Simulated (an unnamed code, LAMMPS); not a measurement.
# Relaxing amorphous ZrO2 (84 atoms), part 3 of 4

How does amorphous ZrO2 (84 atoms) relax, and what do bonds, charges and levels look like afterwards?

unnamed code; Kohn-Sham DFT, PBE, PAW (set soft_2), plane waves.

The cell: 28 Zr and 56 O. The quench rate of 50 K/ps is orders of magnitude faster than experiment. The starting topology of bonds comes from the classical model. Only the Γ point is sampled in the main run, in a cell whose shortest periodic width is 10 Å.

So far. Step 4 (Cell and atoms relaxed): The relaxation changed the energy by -26.1 meV/atom, and atoms moved by 0.21 Å r.m.s., 0.54 Å at most.

## Step 6: Single point at the relaxed geometry

The electronic structure is read at the final geometry, in a run of its own.

Contents of input.yaml:

```yaml
crystal:
  lattice:
    - [10.50175, -0.09922, 0.02192]
    - [-0.09922, 10.17516, 0.01634]
    - [0.02192, 0.01634, 10.16233]
  atoms:
    - { symbol: Zr, position: [0.43936, 0.42649, 0.6439] }
    - { symbol: Zr, position: [0.70558, 0.1982, 0.7347] }
    - { symbol: Zr, position: [0.75794, 0.54097, 0.56629] }
    - { symbol: Zr, position: [0.25834, 0.80444, 0.03143] }
    - { symbol: Zr, position: [0.58413, 0.38891, 0.96143] }
    - { symbol: Zr, position: [0.11301, 0.50784, 0.54656] }
    - { symbol: Zr, position: [0.98759, 0.04318, 0.86274] }
    - { symbol: Zr, position: [0.30904, 0.19677, 0.45711] }
    - { symbol: Zr, position: [0.23122, 0.49, 0.9266] }
    - { symbol: Zr, position: [0.19602, 0.18137, 0.08956] }
    - { symbol: Zr, position: [0.54026, 0.68868, 0.83549] }
    - { symbol: Zr, position: [0.94845, 0.39782, 0.83814] }
    - { symbol: Zr, position: [0.68633, 0.57233, 0.19072] }
    - { symbol: Zr, position: [0.31796, 0.11411, 0.82096] }
    - { symbol: Zr, position: [0.9114, 0.75314, 0.7476] }
    - { symbol: Zr, position: [0.34815, 0.47423, 0.25014] }
    - { symbol: Zr, position: [0.49706, 0.16415, 0.19104] }
    - { symbol: Zr, position: [0.0286, 0.48673, 0.19465] }
    - { symbol: Zr, position: [0.79496, 0.29871, 0.3874] }
    - { symbol: Zr, position: [0.80743, 0.92673, 0.49262] }
    - { symbol: Zr, position: [0.03515, 0.15088, 0.57174] }
    - { symbol: Zr, position: [0.81014, 0.20948, 0.07829] }
    - { symbol: Zr, position: [0.26389, 0.76454, 0.65654] }
    - { symbol: Zr, position: [0.89684, 0.83147, 0.14939] }
    - { symbol: Zr, position: [0.51902, 0.82657, 0.27334] }
    - { symbol: Zr, position: [0.15213, 0.89635, 0.32226] }
    - { symbol: Zr, position: [0.50385, 0.96325, 0.59491] }
    - { symbol: Zr, position: [0.61834, 0.96876, 0.95514] }
    - { symbol: O, position: [0.82958, 0.01129, 0.11367] }
    - { symbol: O, position: [0.09353, 0.79071, 0.14996] }
    - { symbol: O, position: [0.45756, 0.82495, 0.95582] }
    - { symbol: O, position: [0.69819, 0.77721, 0.18332] }
    - { symbol: O, position: [0.62484, 0.583, 0.98756] }
    - { symbol: O, position: [0.12896, 0.10923, 0.7393] }
    - { symbol: O, position: [0.76877, 0.32943, 0.89266] }
    - { symbol: O, position: [0.3186, 0.96159, 0.67772] }
    - { symbol: O, position: [0.23107, 0.78834, 0.46629] }
    - { symbol: O, position: [0.14384, 0.30544, 0.51507] }
    - { symbol: O, position: [0.37511, 0.11651, 0.03263] }
    - { symbol: O, position: [0.71762, 0.32753, 0.57408] }
    - { symbol: O, position: [0.46815, 0.77598, 0.66313] }
    - { symbol: O, position: [0.80343, 0.73872, 0.57275] }
    - { symbol: O, position: [0.61627, 0.18115, 0.02263] }
    - { symbol: O, position: [0.22873, 0.70399, 0.85837] }
    - { symbol: O, position: [0.257, 0.28886, 0.89738] }
    - { symbol: O, position: [0.93906, 0.87297, 0.34473] }
    - { symbol: O, position: [0.32893, 0.86297, 0.21947] }
    - { symbol: O, position: [0.2909, 0.61052, 0.08924] }
    - { symbol: O, position: [0.44579, 0.05736, 0.41978] }
    - { symbol: O, position: [0.95262, 0.84585, 0.92095] }
    - { symbol: O, position: [0.11546, 0.05759, 0.20837] }
    - { symbol: O, position: [0.5266, 0.05027, 0.7955] }
    - { symbol: O, position: [0.49552, 0.6243, 0.26209] }
    - { symbol: O, position: [0.19556, 0.38973, 0.12128] }
    - { symbol: O, position: [0.55309, 0.31118, 0.77981] }
    - { symbol: O, position: [0.3189, 0.23141, 0.25854] }
    - { symbol: O, position: [0.61701, 0.86524, 0.44007] }
    - { symbol: O, position: [0.685, 0.04378, 0.60238] }
    - { symbol: O, position: [0.78435, 0.06954, 0.87647] }
    - { symbol: O, position: [0.17957, 0.99994, 0.94933] }
    - { symbol: O, position: [0.404, 0.39307, 0.43961] }
    - { symbol: O, position: [0.5902, 0.55391, 0.66201] }
    - { symbol: O, position: [0.16558, 0.05286, 0.46197] }
    - { symbol: O, position: [0.88547, 0.62061, 0.18666] }
    - { symbol: O, position: [0.0665, 0.6918, 0.64774] }
    - { symbol: O, position: [0.30006, 0.56272, 0.61433] }
    - { symbol: O, position: [0.99484, 0.21234, 0.98335] }
    - { symbol: O, position: [0.91481, 0.22659, 0.71971] }
    - { symbol: O, position: [0.11209, 0.44561, 0.74746] }
    - { symbol: O, position: [0.73328, 0.39772, 0.11662] }
    - { symbol: O, position: [0.37018, 0.22792, 0.6449] }
    - { symbol: O, position: [0.41999, 0.50607, 0.8531] }
    - { symbol: O, position: [0.93188, 0.94808, 0.66161] }
    - { symbol: O, position: [0.67803, 0.19866, 0.27477] }
    - { symbol: O, position: [0.69337, 0.8109, 0.84611] }
    - { symbol: O, position: [0.47739, 0.37645, 0.13349] }
    - { symbol: O, position: [0.93343, 0.31848, 0.23593] }
    - { symbol: O, position: [0.87999, 0.12586, 0.45189] }
    - { symbol: O, position: [0.93144, 0.46112, 0.49497] }
    - { symbol: O, position: [0.85463, 0.55506, 0.75425] }
    - { symbol: O, position: [0.02863, 0.50031, 0.98896] }
    - { symbol: O, position: [0.71044, 0.49408, 0.3762] }
    - { symbol: O, position: [0.55755, 0.97781, 0.15277] }
    - { symbol: O, position: [0.16356, 0.5237, 0.33992] }
kpoints:
  mp_grid: { grid: [1, 1, 1] }
hamiltonian:
  xc: pbe
scf:
  occupations: { method: fermi_dirac, width: 0.025 }
output:
  forces: true
  stress: true
  populations: true
  dos:
    method: { smearing: { sigma: 0.08 } }
    de: 0.05
    projected: { site_lists: { O: [O], Zr: [Zr] } }
  eigenvalues: true
  write_density: true
  write_potential: true
  volumetric_format: npy
```

The run is started by

```sh
dft run input.yaml --threads 4 --pin off --max-ram 8192MiB --backend cpu --events-out ev --progress --plain --runs-dir out
```

Numbers of over 12 decimals in the logs are rounded to 6 here.

Output:

```text
[...]
Crystal: 84 atoms, lattice volume = 1085.808 Å³
Basis set: ecut = 420 eV, 21175 PW (Γ), exchange–correlation on 144×144×144 points (8 copies of the dense FFT grid, shifted against one another)
Bands: 420, of which v1, the nominal top of the filled ones, is band 336 counted from 1 (335 counted from 0)
Symmetry: 1 space group operations
[...]
k-points: 1
[...]
SCF iter   1: F=—  HF=-149058.184650 eV  |F-HF|=—  |Δ(HF+E_count)|=         —  Δρ=4.08e-3  dr2=1.26e-1  ethr=1.77e-3  ⟨swp⟩=4.0  Hψ=1535  notcnv=0  defer=43
[...]
SCF iter   9: F=-149058.180958 eV  HF=-149058.180958 eV  |F-HF|=3.89e-8  |Δ(HF+E_count)|=   8.71e-8  Δρ=1.86e-6  dr2=3.90e-8  ethr=1.49e-11  ⟨swp⟩=15.0  Hψ=3150  notcnv=0
SCF 1 converged in 9 iterations: F = -149058.180958 eV  dr2 = 3.90e-8
[...]
SCF converged after 9 iterations
Free energy (F): -149058.180958 eV
[...]
Internal energy: -149058.180958 eV  (E = F + TS)
E sigma→0 (E₀):  -149058.180958 eV
Fermi energy:    10.922650 eV
[...]
--- Forces (eV/Å), atoms counted from 1 ---
  atom   1  Zr     0.00578870    -0.00382935     0.00267247
  atom   2  Zr     0.00434138     0.00249570    -0.00140263
  atom   3  Zr     0.00139628    -0.01098798    -0.01321464
  atom   4  Zr     0.00328251    -0.00591755    -0.00655729
  atom   5  Zr    -0.00679816     0.00601174     0.00795976
  atom   6  Zr    -0.00676008     0.00580766    -0.01089622
  atom   7  Zr     0.00270773     0.00480030    -0.00041285
  atom   8  Zr     0.00154365    -0.00165542     0.00153451
  atom   9  Zr     0.00527940    -0.00103821     0.00192389
  atom  10  Zr     0.00994856     0.00469140    -0.00704160
  atom  11  Zr    -0.00009382    -0.00232999    -0.00284434
  atom  12  Zr    -0.00258548    -0.00625116     0.00022366
  atom  13  Zr     0.00216214    -0.00658566     0.00001899
  atom  14  Zr    -0.00092595     0.00329187     0.01110468
[...]
atom  83  O      0.00160674     0.00152402    -0.00679257
  atom  84  O      0.00110387     0.00141382    -0.00058142
  max |Σ_I F_I| component: 1.32e-4 eV/Å
--- Stress (GPa, compression-positive) ---
       -0.001079      -0.010049       0.006521
       -0.010049      -0.034934       0.005550
        0.006521       0.005550      -0.042198
  P = ⅓ Tr σ = -0.0261 GPa (-0.261 kbar)
--- Band table (eV) ---
[...]
--- Löwdin populations: 84 sites ---
  site symbol       q [e]
     0     Zr     10.5167
     1     Zr     10.5611
     2     Zr     10.5493
[...]
83      O      6.6993
  spilling = 0.004329 (of n_electrons = 672.000000)
```

Run time: 25 s. Hardware: 4 threads of Arm Neoverse V1, shared host; peak memory 1.5 GiB; 94 s of CPU time.

The run gave:

- free energy: -149058.1810 eV
- free energy per atom: -1774.5022 eV/atom
- SCF cycles: 9
- pressure: -0.02607 GPa
- r.m.s. force component: 0.00381 eV/Å
- longest force: 0.01724 eV/Å
- Fermi energy: 10.92 eV
- gap (highest filled to lowest empty level): 3.408 eV
- spilling of the projection: 0.004329

Löwdin charges by element and coordination (they lack the spilled electrons, 0.035 e an atom on average):

```csv
element,coordination,atoms,mean charge (e),spread,least,most
O,all,56,-0.671,0.0271,-0.727,-0.596
O,2,2,-0.645,0.0149,-0.660,-0.630
O,3,43,-0.669,0.0259,-0.72,-0.596
O,4,11,-0.683,0.0285,-0.727,-0.639
Zr,all,28,1.45,0.0328,1.38,1.52
Zr,5,2,1.47,0.0124,1.46,1.49
Zr,6,16,1.45,0.032,1.39,1.51
Zr,7,9,1.44,0.0352,1.38,1.52
Zr,8,1,1.42,0,1.42,1.42
```

Density of states as counts of states in windows of 1 eV (from the Fermi level), total and the larger projections:

```csv
from (eV),to (eV),total,O p,Zr d
-10,-7,0.0,0.0,0.0
-7,-6,32.3,22.0,8.6
-6,-5,74.3,52.9,18.1
-5,-4,74.3,58.5,12.2
-4,-3,79.4,68.6,7.7
-3,-2,67.6,62.1,3.7
-2,-1,8.0,7.5,0.3
-1,1,0.0,0.0,0.0
1,2,12.5,1.3,10.5
2,3,60.3,7.1,49.9
3,4,67.1,10.0,52.2
```

Between -26 and -10 eV lie 112 more states.

The stored curve holds about 448 of the 672 electrons; the rest, give or take the few that broadening carries across the Fermi level, lie in deeper levels below its range.

The levels nearest the highest filled one (over half full), pooled over k-points and spins:

```csv
level less the highest filled one (eV),occupation
-0.433,2
-0.384,2
-0.189,2
-0.164,2
-0.0565,2
0,2
3.41,0
3.47,0
3.53,0
3.62,0
3.62,0
3.69,0
```

Valence density in the ac plane at fractional y = 0.212, with atoms of Zr and O within 0.2 Å of it. It is the smooth field of the valence electrons, not physical close to the nuclei.

Ten even steps from '_' (0.0 e/Å³) to '@' (6.3 e/Å³), each cell a mean:
```
@@==..____________________________..::::________________--%%
--..__________....______________________________________..--
______________....__________________________________________
________________....________________________________________
______________________________________..::--::________..____
______________________________________::++**++::____--++==..
____________________....______________--**++++::__..++@@%%::
__________________..++##==____________..--==--..____--++==..
....______________::##@@++..____________________________..__
----::____________..--==::________________________________..
----::..__________......__________________________________..
......________..--==--..____________________________________
______________::**++**--____________________________________
______________::++**++::________________________....________
________________::--::________________________....__________
__________________....________________........______________
________________::++==..____________..==%%**::______________
______________..==@@%%--____......__..++@@##::______________
________________::++==::__::====--..__::--::..______________
__________....____....____::==++--..________________________
________::====--..________..::::..__________..--==--..______
________--****++..________________......____::++++**--______
....____::++++--..________________::++==..__::++****--..__..
%%--..____......__________________--##**::__..::--::....::##
```
Columns run along a (10.5 Å), rows up along c (10.2 Å). Atoms in or near the plane, at fractional coordinates: Zr at (0.71, 0.73), Zr at (0.31, 0.46), Zr at (0.81, 0.08), O at (0.32, 0.26), O at (0.99, 0.98), O at (0.91, 0.72), O at (0.37, 0.64), O at (0.68, 0.27).

Electrostatic potential energy in the ac plane at fractional y = 0.212, with atoms of Zr and O within 0.2 Å of it. With pseudopotentials it is smooth inside the atoms' cores, unlike the true potential.

Values in eV, 13 rows by 16 columns, each cell a mean:
```
-20  11  11   9  10  12  14  14  14   7   6  11   7   6  10 -16
 12  14  15  11   5   4   9  13  14  13  10   9  11  13  13  12
 13  15  15  12   4  -1   7  13  14   9 -13 -31  -9  10   4   8
 12  13  14  14  11   3   4  14  14   7 -31 -50 -26   3 -30 -15
 -6   0  11  14  12 -20 -25  12  14  11  -1 -12   1  11   3   1
-32 -17   7  10   3  -4   2  13  14  14  13  12  13  14  11  -3
 -3   2   9   0 -38 -43  -6  11  14  15  14  12   9   9  10   6
 12  13  13   1 -33 -38  -4  11  14  15  13   7  -6  -2   9  13
 15  15  14  11   2  -3   8   9  10  13   0  -4  -1   2  11  15
 15  15  13  12 -12 -30   2 -10 -14   4 -22 -23   9  10  13  15
 15  11   0  -6   1   2   2 -33 -41  -3   9   7  -1  -3   8  14
 13   4 -33 -48 -14  10  10  -2  -5   4   8  -1 -41 -46  -9  11
-12   7 -15 -27  -3  12  14  13  12 -17 -19   1 -32 -37  -5  -9
```
Columns run along a (10.5 Å; values clipped at the 3rd and 97th percentile), rows up along c (10.2 Å). Atoms in or near the plane, at fractional coordinates: Zr at (0.71, 0.73), Zr at (0.31, 0.46), Zr at (0.81, 0.08), O at (0.32, 0.26), O at (0.99, 0.98), O at (0.91, 0.72), O at (0.37, 0.64), O at (0.68, 0.27).

Mean Löwdin charges: O -0.67, Zr +1.45 e (they miss 0.43 % of the electrons, so they add up to more than the cell's charge). The largest share in the top eV of filled states is O p (94 % of the projected weight), and in the lowest eV of empty states Zr d (85 % of the projected weight).

The surroundings of O60, which has 4 bonded neighbours where the commonest count for O is 3, nearest first, numbered as they follow in the input and with coordinates relative to it.

```csv
atom,x,y,z,distance (Å),bonds,Löwdin charge (e)
O60,0.00,0.00,0.00,0.00,4,-0.73
Zr14,1.44,1.15,-1.30,2.25,7,1.44
Zr7,-2.02,0.46,-0.88,2.25,7,1.43
Zr4,0.85,-2.00,0.83,2.32,6,1.48
Zr10,0.16,1.85,1.43,2.34,7,1.38
O34,-0.55,1.11,-2.13,2.47,3,-0.60
O39,2.04,1.17,0.85,2.50,3,-0.66
O51,-0.67,0.60,2.63,2.78,2,-0.63
O50,-2.37,-1.55,-0.30,2.84,3,-0.69
O67,-1.96,2.18,0.35,2.95,4,-0.70
O30,-0.88,-2.12,2.03,3.06,3,-0.68
O45,0.78,2.93,-0.52,3.08,3,-0.67
O36,1.46,-0.41,-2.76,3.15,3,-0.66
O44,0.54,-3.02,-0.93,3.20,3,-0.71
```

The column of bonds counts only the pairs O-Zr within 2.82 Å; other neighbours, such as metal atoms beside each other in a compound, aren't counted, and periodic images can show an atom twice.

## Step 7: K-mesh 2×2×2

Large cells are often run on few k-points; this run checks whether the reference had enough.

Edit input.yaml of step 6 so:

```diff
@@ -8,3 +8,3 @@
 kpoints:
-  mp_grid: { grid: [1, 1, 1] }
+  mp_grid: { grid: [2, 2, 2] }
 hamiltonian:
@@ -22,4 +22 @@
   eigenvalues: true
-  write_density: true
-  write_potential: true
-  volumetric_format: npy
```

Output:

```text
[...]
Crystal: 84 atoms, lattice volume = 1085.808 Å³
Basis set: ecut = 420 eV, 21175 PW (Γ), exchange–correlation on 144×144×144 points (8 copies of the dense FFT grid, shifted against one another)
Bands: 420, of which v1, the nominal top of the filled ones, is band 336 counted from 1 (335 counted from 0)
Symmetry: 1 space group operations
[...]
k-points: 8
[...]
SCF iter   1: F=—  HF=-149058.212356 eV  |F-HF|=—  |Δ(HF+E_count)|=         —  Δρ=4.05e-3  dr2=1.27e-1  ethr=1.77e-3  ⟨swp⟩=4.6  Hψ=12279  notcnv=0  defer=359
[...]
SCF iter   8: F=—  HF=-149058.207385 eV  |F-HF|=—  |Δ(HF+E_count)|=   1.66e-6  Δρ=1.04e-5  dr2=1.04e-6  ethr=2.99e-10  ⟨swp⟩=2.0  Hψ=4541  notcnv=0  defer=611
SCF iter   9: F=-149058.207385 eV  HF=-149058.207385 eV  |F-HF|=3.84e-8  |Δ(HF+E_count)|=   7.99e-8  Δρ=1.80e-6  dr2=3.69e-8  ethr=1.49e-11  ⟨swp⟩=10.0  Hψ=15151  notcnv=0
SCF 1 converged in 9 iterations: F = -149058.207385 eV  dr2 = 3.69e-8
[...]
SCF converged after 9 iterations
Free energy (F): -149058.207385 eV
[...]
Internal energy: -149058.207385 eV  (E = F + TS)
E sigma→0 (E₀):  -149058.207385 eV
Fermi energy:    10.910583 eV
[...]
Σ components = -149058.207385   (vs F -149058.207385, Δ=0.00e0)
--- Forces (eV/Å), atoms counted from 1 ---
  atom   1  Zr     0.02005388    -0.01409321     0.00161392
  atom   2  Zr     0.00997329     0.01284709     0.01583351
  atom   3  Zr    -0.00319797    -0.06363351    -0.02863956
  atom   4  Zr    -0.03098037    -0.01905591    -0.04200932
[...]
atom  84  O      0.00832804     0.00546172     0.01789091
  max |Σ_I F_I| component: 1.42e-4 eV/Å
--- Stress (GPa, compression-positive) ---
        0.042375      -0.042195       0.000664
       -0.042195      -0.021354       0.007928
        0.000664       0.007928      -0.029591
  P = ⅓ Tr σ = -0.0029 GPa (-0.029 kbar)
--- Band table (eV; the first three rows and the last of 8) ---
[...]
--- Löwdin populations: 84 sites ---
  site symbol       q [e]
     0     Zr     10.5119
     1     Zr     10.5608
     2     Zr     10.5472
[...]
83      O      6.7020
  spilling = 0.004342 (of n_electrons = 672.000000)
```

Elapsed: 3.9 min, on 4 threads; peak memory 5.9 GiB; 16 min of CPU time.

The program notes that it cut back its work space to fit the memory limit.

Geometry and reference: those of the single point at the relaxed geometry.

Forces differ from those of the single point at the relaxed geometry by 22 meV/Å r.m.s.; the energy by -0.31 meV/atom, the pressure by +0.023 GPa and the gap by -0.043 eV. It took 3.9 min and 9 cycles; the reference's time can't be set against it, since the two runs asked for unlike analyses.

[end of part 3 of 4]

[Logs are printed without paths, hosts, clocks, repeated set-up lines and the standing remarks that a program may print on its own settings, such as how far it seeks lower states.]

[Hosts, paths, dates, database ids (printed as entryN), source tags and the programs' standing remarks are cut or masked in the printed files.]
